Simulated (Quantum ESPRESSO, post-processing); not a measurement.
# 2H-MoSSe, 1 layer: a series in the field along the normal, part 4 of 4

Wanted: a table for 2H-MoSSe, 1 layer against the field along the normal, and what can be fitted to it.

Quantum ESPRESSO 7.5; plane-wave DFT, PBE, PseudoDojo fully relativistic norm-conserving pseudopotentials.

So far. Step 2 (Variable-cell relaxation of the reference):  The last row is no step: it is a fresh SCF in the final cell with a new plane-wave basis, +0 meV from the row before. Step 5 (Band structure, 0 V/Å): Along this path the valence top lies at K and the conduction bottom at K.

## (7) Self-consistent run, 0.3 V/Å

File m5.scf.in:

```
&control
  prefix = 'm5.scf'
  outdir = './out'
  pseudo_dir = './pseudo'
  calculation = 'scf'
  tprnfor = .true.
  tefield = .true.
  dipfield = .true.
/
&system
  ibrav = 0
  nat = 3
  ntyp = 3
  ecutwfc = 78
  ecutrho = 312
  occupations = 'smearing'
  smearing = 'fd'
  degauss = 0.002
  edir = 3
  emaxpos = 0.97
  eopreg = 0.04
  eamp = 0.00583407
  noncolin = .true.
  lspinorb = .true.
  nbnd = 42
/
&electrons
  conv_thr = 1e-09
  mixing_beta = 0.4
  electron_maxstep = 120
  mixing_mode = 'plain'
  startingpot = 'file'
/
ATOMIC_SPECIES
  Se  78.9710  Se.dojo-fr-pbe-0.4-standard.upf
  Mo  95.9500  Mo.dojo-fr-pbe-0.4-standard.upf
  S   32.0600  S.dojo-fr-pbe-0.4-standard.upf
CELL_PARAMETERS angstrom
  3.21824305600000 0.00000000000000 0.00000000000000
  -1.60912152800000 2.78708024200000 0.00000000000000
  0.00000000000000 0.00000000000000 20.39307137800000
ATOMIC_POSITIONS crystal
  Se  0.333333333300 0.666666666700 0.420951816100
  Mo  0.000000000000 0.000000000000 0.504718729100
  S   0.333333333300 0.666666666700 0.579816111300
K_POINTS automatic
  6 6 1 0 0 0
```

Launch:

```
> cp -r out/m0.scf.save out/m5.scf.save
> OMP_NUM_THREADS=1 mpirun -n 4 pw.x -nk 2 -in m5.scf.in > m5.scf.out
```

The log of the run:

```text
[banner, memory and clock lines left out]
Program PWSCF v.7.5 starts
[...]
number of electrons       =        36.00
     number of Kohn-Sham states=           42
     kinetic-energy cutoff     =      78.0000  Ry
     charge density cutoff     =     312.0000  Ry
[...]
number of k points=    20  Fermi-Dirac smearing, width (Ry)=  0.0020
[...]
Dense  grid:   114817 G-vectors     FFT dimensions: (  36,  36, 225)
     The initial density is read from file :
[...]
Starting wfcs are   46 randomized atomic wfcs
[...]
estimated scf accuracy    <       0.08820059 Ry
[...]
estimated scf accuracy    <       1.18379152 Ry
[...]
estimated scf accuracy    <       0.00278247 Ry
[...]
estimated scf accuracy    <       0.00006047 Ry
[...]
estimated scf accuracy    <       0.00000778 Ry
[...]
estimated scf accuracy    <       0.00000046 Ry
[...]
estimated scf accuracy    <       0.00000055 Ry
[...]
estimated scf accuracy    <       0.00000003 Ry
[...]
estimated scf accuracy    <          1.3E-09 Ry
[...]
Computed dipole along edir(3) :
        Dipole                0.0812 Ry au,          0.2065 Debye
        Dipole field          0.0008 Ry au,
        E field amplitude [Ha a.u.]:  5.8341E-03
        Potential amp.        0.3705 Ry
        Total length         36.9958 bohr
[...]
the Fermi energy is     0.6955 ev
!    total energy              =    -405.21728231 Ry
     estimated scf accuracy    <          4.9E-10 Ry
     smearing contrib. (-TS)   =      -0.00000000 Ry
     internal energy E=F+TS    =    -405.21728231 Ry
[...]
one-electron contribution =   -2146.66896865 Ry
     hartree contribution      =    1070.95191848 Ry
     xc contribution           =     -75.44827424 Ry
     ewald contribution        =     745.94892280 Ry
     electric field correction =      -0.00088071 Ry
     convergence has been achieved in  10 iterations
[...]
Total force =     0.008957     Total SCF correction =     0.000175
[...]
```

Elapsed: 2.9 min, on 4 MPI ranks of Arm Neoverse V1, shared host; peak memory 1.1 GiB.

Numbers from this step:

```
free energy                          : -5513.2620 eV
Fermi energy                         : 0.6955 eV
dipole along the normal              : 0.04299 e·Å
valence top, on the run's zero       : -0.1694 eV
conduction bottom, on the run's zero : 1.404 eV
gap by band count                    : 1.574 eV
```

## (8) Ground state, 0.4 V/Å

m6.scf.in is the input of step 7 with these lines changed:

```diff
@@ -1,3 +1,3 @@
 &control
-  prefix = 'm5.scf'
+  prefix = 'm6.scf'
   outdir = './out'
@@ -21,3 +21,3 @@
   eopreg = 0.04
-  eamp = 0.00583407
+  eamp = 0.00777876
   noncolin = .true.
```

Launch:

```
> cp -r out/m0.scf.save out/m6.scf.save
> OMP_NUM_THREADS=1 mpirun -n 4 pw.x -nk 2 -in m6.scf.in > m6.scf.out
```

The log of the run:

```text
[banner, memory and clock lines left out]
Program PWSCF v.7.5 starts
[...]
number of electrons       =        36.00
     number of Kohn-Sham states=           42
     kinetic-energy cutoff     =      78.0000  Ry
     charge density cutoff     =     312.0000  Ry
[...]
number of k points=    20  Fermi-Dirac smearing, width (Ry)=  0.0020
[...]
Dense  grid:   114817 G-vectors     FFT dimensions: (  36,  36, 225)
     The initial density is read from file :
[...]
Starting wfcs are   46 randomized atomic wfcs
[...]
estimated scf accuracy    <       0.15750620 Ry
[...]
estimated scf accuracy    <       2.16793102 Ry
[...]
estimated scf accuracy    <       0.00636607 Ry
[...]
estimated scf accuracy    <       0.00021729 Ry
[...]
estimated scf accuracy    <       0.00001556 Ry
[...]
estimated scf accuracy    <       0.00000191 Ry
[...]
estimated scf accuracy    <       0.00000193 Ry
[...]
estimated scf accuracy    <       0.00000014 Ry
[...]
estimated scf accuracy    <       0.00000002 Ry
[...]
estimated scf accuracy    <          3.9E-09 Ry
[...]
Computed dipole along edir(3) :
        Dipole                0.1316 Ry au,          0.3346 Debye
        Dipole field          0.0013 Ry au,
        E field amplitude [Ha a.u.]:  7.7788E-03
        Potential amp.        0.4764 Ry
        Total length         36.9958 bohr
[...]
the Fermi energy is     0.6984 ev
!    total energy              =    -405.21769645 Ry
     estimated scf accuracy    <          2.8E-11 Ry
     smearing contrib. (-TS)   =      -0.00000000 Ry
     internal energy E=F+TS    =    -405.21769645 Ry
[...]
one-electron contribution =   -2146.72316502 Ry
     hartree contribution      =    1071.00629102 Ry
     xc contribution           =     -75.44787373 Ry
     ewald contribution        =     745.94892280 Ry
     electric field correction =      -0.00187153 Ry
     convergence has been achieved in  11 iterations
[...]
Total force =     0.009044     Total SCF correction =     0.000029
[...]
```

Elapsed: 3.1 min, on 4 MPI ranks; peak memory 1.1 GiB.

Read from the output:

| Quantity | Value |
| --- | --- |
| free energy | -5513.2676 eV |
| Fermi energy | 0.6984 eV |
| dipole along the normal | 0.06966 e·Å |
| valence top, on the run's zero | -0.1632 eV |
| conduction bottom, on the run's zero | 1.411 eV |

## (9) The series side by side

The series in one table, energies over the lowest:

| the field along the normal | dipole (e Å) | gap along the path (eV) | upper vacuum line at the top atoms, over the zero (eV) | lower vacuum line at the bottom atoms, over the zero (eV) | energy (eV) |
| --- | --- | --- | --- | --- | --- |
| -0.2 V/Å | -0.08975 | 1.571 | 6.108 | 4.945 | 0.0000 |
| -0.1 V/Å | -0.06319 | 1.572 | 6.009 | 5.058 | 0.0076 |
| 0 V/Å | -0.03666 | 1.572 | 5.911 | 5.171 | 0.0126 |
| 0.1 V/Å | -0.01004 | 1.573 | 5.813 | 5.287 | 0.0150 |
| 0.2 V/Å | 0.01649 | 1.573 | 5.718 | 5.402 | 0.0147 |
| 0.3 V/Å | 0.04299 | 1.574 | 5.624 | 5.519 | 0.0117 |
| 0.4 V/Å | 0.06966 | 1.574 | 5.53 | 5.639 | 0.0060 |

## (10) A check by hand

4πα/A = 180.95 × 0.2658 e Å²/V / 8.970 Å² = 5.36 Å.

In linear response the energy changes by −(p₀ + p)E/2: at 0.2 V/Å, −(-0.0367 + 0.0165) × 0.2/2 = 0.0020 eV; the runs give 0.0020 eV.

## (11) Outcome

```json
{
  "4πα/A from the weak fields": "5.36 Å",
  "gap along the path, at -0.2 V/Å and at 0.4 V/Å": "1.57, 1.57 eV",
  "upper vacuum line at the top atoms, over the zero, at -0.2 V/Å and at 0.4 V/Å": "6.11, 5.53 eV",
  "lower vacuum line at the bottom atoms, over the zero, at -0.2 V/Å and at 0.4 V/Å": "4.95, 5.64 eV"
}
```

The series holds 7 members; 4πα/A from the weak fields: 5.36 Å (PBE, PseudoDojo fully relativistic norm-conserving). The strongest fields leave the weak-field line by 0.1 % of the induced dipole. From -0.2 V/Å to 0.4 V/Å the gap along the path stays within 0.003 eV. From -0.2 V/Å to 0.4 V/Å the upper vacuum line at the top atoms, over the zero falls from 6.11 to 5.53 eV. From -0.2 V/Å to 0.4 V/Å the lower vacuum line at the bottom atoms, over the zero rises from 4.95 to 5.64 eV. Ions are held; semilocal gaps are too small; in strong fields empty levels can belong to the vacuum.

[Logs are printed without paths, hosts, clocks, repeated set-up lines and the standing remarks that a program may print on its own settings, such as how far it seeks lower states.]

[Hosts, paths, dates, database ids (printed as entryN), source tags and the programs' standing remarks are cut or masked in the printed files.]

[Maps of the electrostatic potential energy from the unnamed code leave out the sawtooth potential of an applied field or a dipole correction, so their vacuum need not be flat; planar profiles and work functions include it.]
